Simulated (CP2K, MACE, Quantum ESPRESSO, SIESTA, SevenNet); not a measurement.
# Pressure against volume in wurtzite SiC, size series (36 atoms), CP2K double zeta, PBEsol

The cell holds 36 atoms: 18 Si and 18 C. Its edges and angles: a = 9.228 Å, b = 9.228 Å, c = 5.048 Å, α = 90.0°, β = 90.0°, γ = 120.0°. It derives from SiC (wurtzite), repeated 3×3×1. Wurtzite SiC (a = 3.076 Å, c = 5.048 Å), 3 x 3 x 1 conventional cells; every coordinate displaced by a Gaussian of 0.08 Å. Then the atoms were relaxed with MACE MP-0b3 medium in the fixed cell.

Calculated with CP2K 2026.2: PBEsol; DZVP-MOLOPT-SR, GTH-PBE potentials, 450 Ry; k-points 1×1×2. The unchanged cell has V0 = 10.341 Å³ an atom and P0 = 2.394 GPa. It is scaled evenly, with fractional positions held.

| volume (Å³/atom) | pressure (GPa) |
| --- | --- |
| 9.7205 | 18.15 |
| 10.031 | ? |
| 10.651 | -3.950 |
| 10.961 | -9.451 |

**Question.** Fit a second-order expansion in ln V to the rows given and interpolate to the withheld row.

**Working.**

To second order in u = ln(V/V0), P = P0 − B u + ½ B B′ u², with B the bulk modulus at V0 and B′ its pressure derivative. So v = (P − P0)/u is a line in u, with intercept −B and slope ½ B B′.

```
         u   v (GPa)
-0.0618754  -254.702
 0.0295588  -214.647
 0.0582689  -203.290
```

With n = 3: mean u = 0.00865077, mean v = -224.213, Σ(u − ū)² = 0.0078730, Σ(u − ū)(v − v̄) = 3.3884. Slope b = 3.3884 / 0.0078730 = 430.39; intercept a = v̄ − b ū = -227.94.

So B = 228 GPa and B′ = 2b/B = 3.8. At the withheld volume u = -0.03046, v = a + b u = -241.0 GPa, and P = P0 + u v.

Prediction at 10.031: 9.736 GPa. The run gave 9.711 GPa, so the fit is high by 0.025 GPa (0.26 % of the value).

B′ = 3.8 rests on three points. Among the rows given, the largest miss of the fit is at 10.961, by 0.025 GPa (0.091 % of the range of the table).

Limits: Static cells at zero temperature, with the cell shape held.

Wall times in the study that this comes from, which may hold more runs than are used here (SiC, 36 atoms), on shared hosts:

| program | run | level | k-mesh | basis | hardware | runs | wall time |
| --- | --- | --- | --- | --- | --- | --- | --- |
| CP2K | single point | PBEsol | 1×1×2 | DZVP-MOLOPT-SR-GTH | 2 threads of Arm Neoverse V2 | 5 | 64 to 71 s each |

[Logs are printed without paths, hosts, clocks, repeated set-up lines and the standing remarks that a program may print on its own settings, such as how far it seeks lower states.]

[Hosts, paths, dates, database ids (printed as entryN), source tags and the programs' standing remarks are cut or masked in the printed files.]

[This study's Quantum ESPRESSO runs used version 7.5.]
